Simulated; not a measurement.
# Deformation potentials of LiCN (Pnma) by GW, part 3 of 5

Aim: how the gap of LiCN (Pnma) follows strain, by a semilocal functional, a hybrid and G0W0.

A semilocal functional, HSE06 and G0W0, plane waves, PAW. Known limits of the many-body steps: not at the basis limit; coarse k mesh.

So far. Step 9 (Hydrostatic -3.0 %: G0W0): The gap on the mesh goes from 5.44 eV to 9.20 eV, a correction of +3.76 eV. Between the two edge states, bare exchange in place of the xc potential would open the gap by 9.66 eV, and correlation takes back 5.91 eV. Step 10 (Hydrostatic -3.0 %: HSE06): The gap stands +1.65 eV against PBE, and the valence top moves to (0.000, 0.250, 0.000).

**11. Hydrostatic -1.5 %: relaxing the ions**

This step: DFT, PBE, plane waves, PAW; PAW set soft_1.

The cell differs from the one that the last finished run ended in (a 8.468 → 8.599 Å, b 3.618 → 3.674 Å, c 6.324 → 6.422 Å).

Contents of input.yaml:

```yaml
crystal:
  lattice:
    - [8.59905, 0.0, 0.0]
    - [0.0, 3.67405, 0.0]
    - [0.0, 0.0, 6.4222]
  atoms:
    - { symbol: Li, position: [0.3762844264, 0.25, 0.4764143409] }
    - { symbol: Li, position: [0.6237155736, 0.75, 0.5235856591] }
    - { symbol: Li, position: [0.1237155736, 0.75, 0.9764143409] }
    - { symbol: Li, position: [0.8762844264, 0.25, 0.0235856591] }
    - { symbol: C, position: [0.1940696369, 0.25, 0.2628939568] }
    - { symbol: C, position: [0.8059303631, 0.75, 0.7371060432] }
    - { symbol: C, position: [0.3059303631, 0.75, 0.7628939568] }
    - { symbol: C, position: [0.6940696369, 0.25, 0.2371060432] }
    - { symbol: "N", position: [0.0940850567, 0.25, 0.1422229308] }
    - { symbol: "N", position: [0.9059149433, 0.75, 0.8577770692] }
    - { symbol: "N", position: [0.4059149433, 0.75, 0.6422229308] }
    - { symbol: "N", position: [0.5940850567, 0.25, 0.3577770692] }
kpoints:
  mp_grid: { grid: [2, 6, 4] }
hamiltonian:
  xc: pbe
  pseudopotentials: { kind: paw, paw: { folder: soft_1 } }
scf:
  occupations: { method: fermi_dirac, width: 0.02 }
relax:
  f_tol: 0.01
```

The run is started by

```console
$ dft run input.yaml --threads 2 --pin off --max-ram 92160MiB --backend cuda --events-out ev --progress --plain --runs-dir out --devices 1 --max-vram 13GiB
```

Numbers of over 12 decimals in the logs are rounded to 6 here.

What it wrote:

```text
GPUs: using 1 of 1 available (devices: 1).
[...]
GPU FFT provider: cuFFT
GPU libraries: cuBLAS 13.8.2, cuFFT 12.4.0, cuSOLVER 12.3.4
Crystal: 12 atoms, lattice volume = 202.899 Å³
Basis set: ecut = 420 eV, 3969 PW (Γ), exchange–correlation on 120×50×90 points (8 copies of the dense FFT grid, shifted against one another)
Bands: 36, of which v1, the nominal top of the filled ones, is band 24 counted from 1 (23 counted from 0)
[...]
- { symbol: Li, position: [0.873474, 0.25, 0.011024] }
    - { symbol: C, position: [0.184892, 0.25, 0.280634] }
    - { symbol: C, position: [0.815108, 0.75, 0.719366] }
    - { symbol: C, position: [0.315108, 0.75, 0.780634] }
    - { symbol: C, position: [0.684892, 0.25, 0.219366] }
    - { symbol: N, position: [0.085315, 0.25, 0.155427] }
    - { symbol: N, position: [0.914685, 0.75, 0.844573] }
    - { symbol: N, position: [0.414685, 0.75, 0.655427] }
    - { symbol: N, position: [0.585315, 0.25, 0.344573] }
[key lines of the parts left out:]
SCF converged after 6 iterations
Free energy (F): -3361.708300 eV
Fermi energy:    0.302974 eV
```

Run time: 9.9 s. Hardware: 1 × NVIDIA H100 80GB HBM3 (shared by 6 runs) with 2 threads of AMD EPYC 7R13 (Zen 3), shared host; peak memory 0.97 GiB; 6.9 s of CPU time.

Relaxation path:

| step | energy less that of the first step (eV) | largest force component (eV/Å) |
| --- | --- | --- |
| 1 | 0.0000 | 1.3573 |
| 2 | -0.0654 | 0.0658 |
| 3 | -0.0709 | 0.0679 |
| 4 | -0.0786 | 0.1004 |
| 5 | -0.0791 | 0.0227 |
| 6 | -0.0792 | 0.0046 |

Forces are held to the 8 operations that the run works with; a distortion that breaks them can't arise in this run.

The atoms that moved most (Å):

| atom | dx | dy | dz | length |
| --- | --- | --- | --- | --- |
| C6 | 0.079 | 0.000 | -0.114 | 0.139 |
| C8 | -0.079 | 0.000 | -0.114 | 0.139 |
| C5 | -0.079 | 0.000 | 0.114 | 0.139 |
| C7 | 0.079 | 0.000 | 0.114 | 0.139 |
| N12 | -0.075 | 0.000 | -0.085 | 0.113 |
| N9 | -0.075 | 0.000 | 0.085 | 0.113 |
| N10 | 0.075 | 0.000 | -0.085 | 0.113 |
| N11 | 0.075 | 0.000 | 0.085 | 0.113 |

The relaxed structure:

```cif
data_structure
_symmetry_space_group_name_H-M 'P 1'
_symmetry_Int_Tables_number 1
_cell_length_a 8.5991
_cell_length_b 3.6740
_cell_length_c 6.4222
_cell_angle_alpha 90.000
_cell_angle_beta 90.000
_cell_angle_gamma 90.000
_cell_volume 202.90
loop_
_atom_site_label
_atom_site_type_symbol
_atom_site_fract_x
_atom_site_fract_y
_atom_site_fract_z
_atom_site_occupancy
Li1 Li 0.37347 0.25000 0.48898 1
Li2 Li 0.62653 0.75000 0.51102 1
Li3 Li 0.12653 0.75000 0.98898 1
Li4 Li 0.87347 0.25000 0.01102 1
C5 C 0.18489 0.25000 0.28063 1
C6 C 0.81511 0.75000 0.71937 1
C7 C 0.31511 0.75000 0.78063 1
C8 C 0.68489 0.25000 0.21937 1
N9 N 0.08531 0.25000 0.15543 1
N10 N 0.91469 0.75000 0.84457 1
N11 N 0.41469 0.75000 0.65543 1
N12 N 0.58531 0.25000 0.34457 1
```

**12. Hydrostatic -1.5 %: PBE**

Contents of input.yaml:

```yaml
crystal:
  lattice:
    - [8.59905, 0.0, 0.0]
    - [0.0, 3.67405, 0.0]
    - [0.0, 0.0, 6.4222]
  atoms:
    - { symbol: Li, position: [0.3734741232, 0.25, 0.4889761384] }
    - { symbol: Li, position: [0.6265258768, 0.75, 0.5110238616] }
    - { symbol: Li, position: [0.1265258768, 0.75, 0.9889761384] }
    - { symbol: Li, position: [0.8734741232, 0.25, 0.0110238616] }
    - { symbol: C, position: [0.1848916839, 0.25, 0.2806339058] }
    - { symbol: C, position: [0.8151083161, 0.75, 0.7193660942] }
    - { symbol: C, position: [0.3151083161, 0.75, 0.7806339058] }
    - { symbol: C, position: [0.6848916839, 0.25, 0.2193660942] }
    - { symbol: "N", position: [0.0853148822, 0.25, 0.1554265551] }
    - { symbol: "N", position: [0.9146851178, 0.75, 0.8445734449] }
    - { symbol: "N", position: [0.4146851178, 0.75, 0.6554265551] }
    - { symbol: "N", position: [0.5853148822, 0.25, 0.3445734449] }
kpoints:
  mp_grid: { grid: [4, 6, 4] }
  band_path:
    path:
      - [0.0, 0.0, 0.0]
      - [0.5, 0.0, 0.0]
      - [0.5, 0.5, 0.0]
      - [0.0, 0.5, 0.0]
      - [0.0, 0.0, 0.5]
      - [0.5, 0.0, 0.5]
      - [0.5, 0.5, 0.5]
      - [0.0, 0.5, 0.5]
    npoints: 1
hamiltonian:
  xc: pbe
  pseudopotentials: { kind: paw, paw: { folder: soft_1 } }
scf:
  occupations: { method: fermi_dirac, width: 0.02 }
  n_extra_bands: 8
output:
  eigenvalues: true
  forces: true
  stress: true
```

What it wrote:

```text
[...]
GPUs: using 1 of 1 available (devices: 1).
[...]
GPU FFT provider: cuFFT
GPU libraries: cuBLAS 13.8.2, cuFFT 12.4.0, cuSOLVER 12.3.4
Crystal: 12 atoms, lattice volume = 202.899 Å³
Basis set: ecut = 420 eV, 3969 PW (Γ), exchange–correlation on 120×50×90 points (8 copies of the dense FFT grid, shifted against one another)
[...]
k-point 0: bands = [... 20 lower, -3.2779, -2.7358, -2.5906, -2.4982, 3.0365, 4.2691, 4.2954, 4.6726, ... 4 higher]
  k-point 1: bands = [... 20 lower, -3.1234, -2.7265, -2.6195, -2.5620, 3.2425, 4.3702, 4.3857, 4.3895, ... 4 higher]
  k-point 2: bands = [... 20 lower, -2.8466, -2.8466, -2.6374, -2.6374, 3.7841, 3.7841, 4.5715, 4.5715, ... 4 higher]
  k-point 35: bands = [... 20 lower, -2.5823, -2.5823, -2.5823, -2.5823, 3.5723, 3.5723, 3.5723, 3.5723, ... 4 higher]
[key lines of the parts left out:]
SCF converged after 9 iterations
Free energy (F): -3361.708313 eV
Fermi energy:    0.308532 eV
P = ⅓ Tr σ = 0.7318 GPa (7.318 kbar)
```

It took 7.6 s on 1 × NVIDIA H100 80GB HBM3 (shared by 6 runs) with 2 threads; peak memory 0.93 GiB; 7 s of CPU time.

This step gave:

```
pressure             : 0.7318 GPa
gap                  : 5.523 eV
valence top at       : U
conduction bottom at : Γ
least direct gap     : 5.535 eV
```

The gap is indirect, with the least direct gap 0.011 eV higher.

**13. Hydrostatic -1.5 %: G0W0**

This step: G0W0 on PBE, plane waves, PAW; PAW set soft_1.

input.yaml, the sections that differ from step 12:

```yaml
kpoints:
  mp_grid: { grid: [2, 4, 2] }
scf:
  occupations: { method: fixed }
gw:
  n_empty_bands: 798
  ecut_chi: 140
  qp_bands: [v4, c4]
  qp_kpoints: band_edges
  screening: { model: contour_deformation }
# crystal, hamiltonian: as in step 12
# output: removed
```

What it wrote:

```text
GPUs: using 1 of 1 available (devices: 1).
[...]
GPU FFT provider: cuFFT
GPU libraries: cuBLAS 13.8.2, cuFFT 12.4.0, cuSOLVER 12.3.4
Crystal: 12 atoms, lattice volume = 202.899 Å³
Basis set: ecut = 420 eV, 3969 PW (Γ)
Bands: 36, of which v1, the nominal top of the filled ones, is band 24 counted from 1 (23 counted from 0)
Symmetry: 8 space group operations
[...]
k-points: 12 of 16
[...]
0    28      4.6727    -7.4308    -3.7671   -13.4499  0.8170     6.9809     6.9246  root
[...]
11    25      3.5723    -6.9680    -3.2679   -12.1585  0.8314     5.5268     5.4949  root
    11    26      3.5723    -6.9680    -3.2679   -12.1585  0.8314     5.5268     5.4949  root
    11    27      3.5723    -6.9680    -3.2679   -12.1585  0.8314     5.5268     5.4949  root
    11    28      3.5723    -6.9680    -3.2679   -12.1585  0.8314     5.5268     5.4949  root
[key lines of the parts left out:]
SCF converged after 9 iterations
Free energy (F): -3361.708540 eV
Fermi energy:    -2.486624 eV
```

The job ended after 49 s (1 × NVIDIA H100 80GB HBM3 (shared by 6 runs) with 2 threads; peak memory 2.7 GiB; 74 s of CPU time).

This step gave:

```
bands summed                                 : 822
RPA ε∞ on this mesh (eigenvalues)            : 1.826, 1.954, 1.992
plane waves in the screening matrix          : 763
G0W0 gap on the mesh                         : 9.351 eV
k of the valence top                         : -0.5, 0, -0.5
k of the conduction bottom                   : 0, 0, 0
starting gap on the mesh                     : 5.523 eV
least direct G0W0 gap on the computed points : 9.358 eV
```

The gap on the mesh goes from 5.52 eV to 9.35 eV, a correction of +3.83 eV. Between the two edge states, bare exchange in place of the xc potential would open the gap by 9.57 eV, and correlation takes back 5.74 eV.

**14. Hydrostatic -1.5 %: HSE06**

This step: DFT, HSE06, plane waves, PAW; PAW set soft_1.

Changes to input.yaml since step 13:

```diff
@@ -20,4 +20,15 @@
   mp_grid: { grid: [2, 4, 2] }
+  band_path:
+    path:
+      - [0.0, 0.0, 0.0]
+      - [0.5, 0.0, 0.0]
+      - [0.5, 0.5, 0.0]
+      - [0.0, 0.5, 0.0]
+      - [0.0, 0.0, 0.5]
+      - [0.5, 0.0, 0.5]
+      - [0.5, 0.5, 0.5]
+      - [0.0, 0.5, 0.5]
+    npoints: 1
 hamiltonian:
-  xc: pbe
+  xc: hse06
   pseudopotentials: { kind: paw, paw: { folder: soft_1 } }
@@ -25,7 +36,4 @@
   occupations: { method: fixed }
-gw:
-  n_empty_bands: 798
-  ecut_chi: 140
-  qp_bands: [v4, c4]
-  qp_kpoints: band_edges
-  screening: { model: contour_deformation }
+  n_extra_bands: 8
+output:
+  eigenvalues: true
```

What it wrote:

```text
[...]
GPUs: using 1 of 1 available (devices: 1).
[...]
GPU FFT provider: cuFFT
GPU libraries: cuBLAS 13.8.2, cuFFT 12.4.0, cuSOLVER 12.3.4
Crystal: 12 atoms, lattice volume = 202.899 Å³
Basis set: ecut = 420 eV, 3969 PW (Γ)
Bands: 32, of which v1, the nominal top of the filled ones, is band 24 counted from 1 (23 counted from 0)
Symmetry: 8 space group operations
[...]
k-points: 12 of 16
[...]
Fermi energy:    -3.652706 eV
[...]
--- Band table (eV; the first three rows and the last of 12) ---
  k-point 0: bands = [... 20 lower, -4.2627, -3.9647, -3.7629, -3.6803, 3.5041, 4.8413, 5.0658, 5.4367, ... 4 higher]
  k-point 1: bands = [... 20 lower, -4.0074, -4.0074, -3.8353, -3.8353, 4.3727, 4.3727, 5.3135, 5.3135, ... 4 higher]
  k-point 2: bands = [... 20 lower, -4.1210, -3.8223, -3.7240, -3.7193, 3.9078, 4.2131, 4.5236, 5.0046, ... 4 higher]
  k-point 11: bands = [... 20 lower, -3.7888, -3.7888, -3.7888, -3.7888, 4.1588, 4.1588, 4.1588, 4.1588, ... 4 higher]
[key lines of the parts left out:]
Free energy (F): -3361.419217 eV
```

The job ended after 38 s (1 × NVIDIA H100 80GB HBM3 (shared by 6 runs) with 2 threads; peak memory 1.3 GiB; 42 s of CPU time).

This step gave:

| Item | Value |
| --- | --- |
| gap | 7.157 eV |
| valence top at | U |
| conduction bottom at | Γ |
| least direct gap | 7.184 eV |

The gap stands +1.63 eV against PBE.

**15. Uniaxial along z +3.0 %: relaxing the ions**

This step: DFT, PBE, plane waves, PAW; PAW set soft_1.

The cell differs from the one that the last finished run ended in (a 8.599 → 8.730 Å, b 3.674 → 3.730 Å, c 6.422 → 6.716 Å).

Contents of input.yaml:

```yaml
crystal:
  lattice:
    - [8.73, 0.0, 0.0]
    - [0.0, 3.73, 0.0]
    - [0.0, 0.0, 6.7156]
  atoms:
    - { symbol: Li, position: [0.3762844264, 0.25, 0.4764143409] }
    - { symbol: Li, position: [0.6237155736, 0.75, 0.5235856591] }
    - { symbol: Li, position: [0.1237155736, 0.75, 0.9764143409] }
    - { symbol: Li, position: [0.8762844264, 0.25, 0.0235856591] }
    - { symbol: C, position: [0.1940696369, 0.25, 0.2628939568] }
    - { symbol: C, position: [0.8059303631, 0.75, 0.7371060432] }
    - { symbol: C, position: [0.3059303631, 0.75, 0.7628939568] }
    - { symbol: C, position: [0.6940696369, 0.25, 0.2371060432] }
    - { symbol: "N", position: [0.0940850567, 0.25, 0.1422229308] }
    - { symbol: "N", position: [0.9059149433, 0.75, 0.8577770692] }
    - { symbol: "N", position: [0.4059149433, 0.75, 0.6422229308] }
    - { symbol: "N", position: [0.5940850567, 0.25, 0.3577770692] }
kpoints:
  mp_grid: { grid: [2, 6, 4] }
hamiltonian:
  xc: pbe
  pseudopotentials: { kind: paw, paw: { folder: soft_1 } }
scf:
  occupations: { method: fermi_dirac, width: 0.02 }
relax:
  f_tol: 0.01
```

What it wrote:

```text
GPUs: using 1 of 1 available (devices: 1).
[...]
GPU FFT provider: cuFFT
GPU libraries: cuBLAS 13.8.2, cuFFT 12.4.0, cuSOLVER 12.3.4
Crystal: 12 atoms, lattice volume = 218.679 Å³
Basis set: ecut = 420 eV, 4275 PW (Γ), exchange–correlation on 120×50×90 points (8 copies of the dense FFT grid, shifted against one another)
Bands: 36, of which v1, the nominal top of the filled ones, is band 24 counted from 1 (23 counted from 0)
[...]
- { symbol: Li, position: [0.876751, 0.25, 0.033299] }
    - { symbol: C, position: [0.200236, 0.25, 0.249269] }
    - { symbol: C, position: [0.799764, 0.75, 0.750731] }
    - { symbol: C, position: [0.299764, 0.75, 0.749269] }
    - { symbol: C, position: [0.700236, 0.25, 0.250731] }
    - { symbol: N, position: [0.101145, 0.25, 0.130750] }
    - { symbol: N, position: [0.898855, 0.75, 0.869250] }
    - { symbol: N, position: [0.398855, 0.75, 0.630750] }
    - { symbol: N, position: [0.601145, 0.25, 0.369250] }
[key lines of the parts left out:]
SCF converged after 2 iterations
Free energy (F): -3361.745940 eV
Fermi energy:    0.064013 eV
```

Run time: 12 s. Hardware: 1 × NVIDIA H100 80GB HBM3 (shared by 6 runs) with 2 threads; peak memory 0.96 GiB.

The steps of the relaxation:

| step | energy less that of the first step (eV) | largest force component (eV/Å) |
| --- | --- | --- |
| 1 | 0.0000 | 1.1262 |
| 2 | -0.0508 | 0.1229 |
| 3 | -0.0538 | 0.0477 |
| 4 | -0.0570 | 0.0654 |
| 5 | -0.0576 | 0.0356 |
| 6 | -0.0577 | 0.0098 |
| 7 | -0.0577 | 0.0099 |

The run keeps the 8 symmetry operations that it works with, so distortions that break them were not tested.

The atoms that moved most (Å):

| atom | dx | dy | dz | length |
| --- | --- | --- | --- | --- |
| C7 | -0.054 | 0.000 | -0.091 | 0.106 |
| C5 | 0.054 | 0.000 | -0.091 | 0.106 |
| C8 | 0.054 | 0.000 | 0.091 | 0.106 |
| C6 | -0.054 | 0.000 | 0.091 | 0.106 |
| N10 | -0.062 | 0.000 | 0.077 | 0.099 |
| N12 | 0.062 | 0.000 | 0.077 | 0.099 |
| N9 | 0.062 | 0.000 | -0.077 | 0.099 |
| N11 | -0.062 | 0.000 | -0.077 | 0.099 |

The relaxed structure:

```cif
data_structure
_symmetry_space_group_name_H-M 'P 1'
_symmetry_Int_Tables_number 1
_cell_length_a 8.7300
_cell_length_b 3.7300
_cell_length_c 6.7156
_cell_angle_alpha 90.000
_cell_angle_beta 90.000
_cell_angle_gamma 90.000
_cell_volume 218.68
loop_
_atom_site_label
_atom_site_type_symbol
_atom_site_fract_x
_atom_site_fract_y
_atom_site_fract_z
_atom_site_occupancy
Li1 Li 0.37675 0.25000 0.46670 1
Li2 Li 0.62325 0.75000 0.53330 1
Li3 Li 0.12325 0.75000 0.96670 1
Li4 Li 0.87675 0.25000 0.03330 1
C5 C 0.20024 0.25000 0.24927 1
C6 C 0.79976 0.75000 0.75073 1
C7 C 0.29976 0.75000 0.74927 1
C8 C 0.70024 0.25000 0.25073 1
N9 N 0.10114 0.25000 0.13075 1
N10 N 0.89886 0.75000 0.86925 1
N11 N 0.39886 0.75000 0.63075 1
N12 N 0.60114 0.25000 0.36925 1
```

**16. Uniaxial along z +3.0 %: PBE**

Contents of input.yaml:

```yaml
crystal:
  lattice:
    - [8.73, 0.0, 0.0]
    - [0.0, 3.73, 0.0]
    - [0.0, 0.0, 6.7156]
  atoms:
    - { symbol: Li, position: [0.3767510187, 0.25, 0.4667009321] }
    - { symbol: Li, position: [0.6232489813, 0.75, 0.5332990679] }
    - { symbol: Li, position: [0.1232489813, 0.75, 0.9667009321] }
    - { symbol: Li, position: [0.8767510187, 0.25, 0.0332990679] }
    - { symbol: C, position: [0.2002356635, 0.25, 0.2492693642] }
    - { symbol: C, position: [0.7997643365, 0.75, 0.7507306358] }
    - { symbol: C, position: [0.2997643365, 0.75, 0.7492693642] }
    - { symbol: C, position: [0.7002356635, 0.25, 0.2507306358] }
    - { symbol: "N", position: [0.1011445653, 0.25, 0.1307499005] }
    - { symbol: "N", position: [0.8988554347, 0.75, 0.8692500995] }
    - { symbol: "N", position: [0.3988554347, 0.75, 0.6307499005] }
    - { symbol: "N", position: [0.6011445653, 0.25, 0.3692500995] }
kpoints:
  mp_grid: { grid: [4, 6, 4] }
  band_path:
    path:
      - [0.0, 0.0, 0.0]
      - [0.5, 0.0, 0.0]
      - [0.5, 0.5, 0.0]
      - [0.0, 0.5, 0.0]
      - [0.0, 0.0, 0.5]
      - [0.5, 0.0, 0.5]
      - [0.5, 0.5, 0.5]
      - [0.0, 0.5, 0.5]
    npoints: 1
hamiltonian:
  xc: pbe
  pseudopotentials: { kind: paw, paw: { folder: soft_1 } }
scf:
  occupations: { method: fermi_dirac, width: 0.02 }
  n_extra_bands: 8
output:
  eigenvalues: true
  forces: true
  stress: true
```

What it wrote:

```text
[...]
GPUs: using 1 of 1 available (devices: 1).
[...]
GPU FFT provider: cuFFT
GPU libraries: cuBLAS 13.8.2, cuFFT 12.4.0, cuSOLVER 12.3.4
Crystal: 12 atoms, lattice volume = 218.679 Å³
Basis set: ecut = 420 eV, 4275 PW (Γ), exchange–correlation on 120×50×90 points (8 copies of the dense FFT grid, shifted against one another)
[...]
k-point 0: bands = [... 20 lower, -3.6052, -3.0833, -3.0051, -2.7844, 2.8873, 3.8126, 3.8548, 4.2456, ... 4 higher]
  k-point 1: bands = [... 20 lower, -3.4777, -3.0695, -2.9937, -2.8557, 3.0357, 3.8963, 3.9391, 3.9620, ... 4 higher]
  k-point 2: bands = [... 20 lower, -3.1840, -3.1840, -2.9596, -2.9596, 3.4476, 3.4476, 4.1358, 4.1358, ... 4 higher]
  k-point 35: bands = [... 20 lower, -2.9472, -2.9472, -2.9472, -2.9472, 3.3023, 3.3023, 3.3023, 3.3023, ... 4 higher]
[key lines of the parts left out:]
SCF converged after 9 iterations
Free energy (F): -3361.745890 eV
Fermi energy:    0.069699 eV
P = ⅓ Tr σ = 0.0183 GPa (0.183 kbar)
```

Run time: 11 s. Hardware: 1 × NVIDIA H100 80GB HBM3 (shared by 6 runs) with 2 threads; peak memory 0.94 GiB.

Numbers from this step:

- pressure: 0.01827 GPa
- gap: 5.672 eV
- valence top at: Γ
- conduction bottom at: Γ
- least direct gap: 5.672 eV

The gap is direct, at Γ.

**17. Uniaxial along z +3.0 %: G0W0**

This step: G0W0 on PBE, plane waves, PAW; PAW set soft_1.

input.yaml, the sections that differ from step 16:

```yaml
kpoints:
  mp_grid: { grid: [2, 4, 2] }
scf:
  occupations: { method: fixed }
gw:
  n_empty_bands: 798
  ecut_chi: 140
  qp_bands: [v4, c4]
  qp_kpoints: band_edges
  screening: { model: contour_deformation }
# crystal, hamiltonian: as in step 16
# output: removed
```

What it wrote:

```text
GPUs: using 1 of 1 available (devices: 1).
[...]
GPU FFT provider: cuFFT
GPU libraries: cuBLAS 13.8.2, cuFFT 12.4.0, cuSOLVER 12.3.4
Crystal: 12 atoms, lattice volume = 218.679 Å³
Basis set: ecut = 420 eV, 4275 PW (Γ)
Bands: 36, of which v1, the nominal top of the filled ones, is band 24 counted from 1 (23 counted from 0)
Symmetry: 8 space group operations
[...]
k-points: 12 of 16
[...]
0    28      4.2457    -7.2497    -3.6840   -13.2253  0.8198     6.5940     6.5372  root
[...]
11    25      3.3023    -6.9197    -3.2236   -12.1398  0.8328     5.3332     5.2988  root
    11    26      3.3023    -6.9197    -3.2236   -12.1398  0.8328     5.3332     5.2988  root
    11    27      3.3023    -6.9197    -3.2236   -12.1398  0.8328     5.3332     5.2988  root
    11    28      3.3023    -6.9197    -3.2236   -12.1398  0.8328     5.3332     5.2988  root
[key lines of the parts left out:]
SCF converged after 9 iterations
Free energy (F): -3361.745807 eV
Fermi energy:    -2.784352 eV
```

It took 44 s on 1 × NVIDIA H100 80GB HBM3 (shared by 6 runs) with 2 threads; peak memory 2.9 GiB.

Numbers from this step:

```
bands summed                                 : 822
RPA ε∞ on this mesh (eigenvalues)            : 1.769, 1.880, 1.912
plane waves in the screening matrix          : 835
G0W0 gap on the mesh                         : 9.633 eV
k of the valence top                         : 0, 0, 0
k of the conduction bottom                   : 0, 0, 0
starting gap on the mesh                     : 5.672 eV
least direct G0W0 gap on the computed points : 9.633 eV
```

The gap on the mesh goes from 5.67 eV to 9.63 eV, a correction of +3.96 eV. Between the two edge states, bare exchange in place of the xc potential would open the gap by 9.72 eV, and correlation takes back 5.75 eV.

[end of part 3 of 5]

[Paths, hosts, dates, memory and timing lines, banners, echoed tables and standing remarks are left out of the program output.]

[Logs are printed without paths, hosts, clocks, repeated set-up lines and the standing remarks that a program may print on its own settings, such as how far it seeks lower states.]

[Runs of the session that timed out or met a known fault of the program may be left out.]

[Cells called generated may have been cut or substituted from an entry of the Crystallography Open Database or the Materials Project.]

[Hosts, paths, dates, database ids (printed as entryN), source tags and the programs' standing remarks are cut or masked in the printed files.]
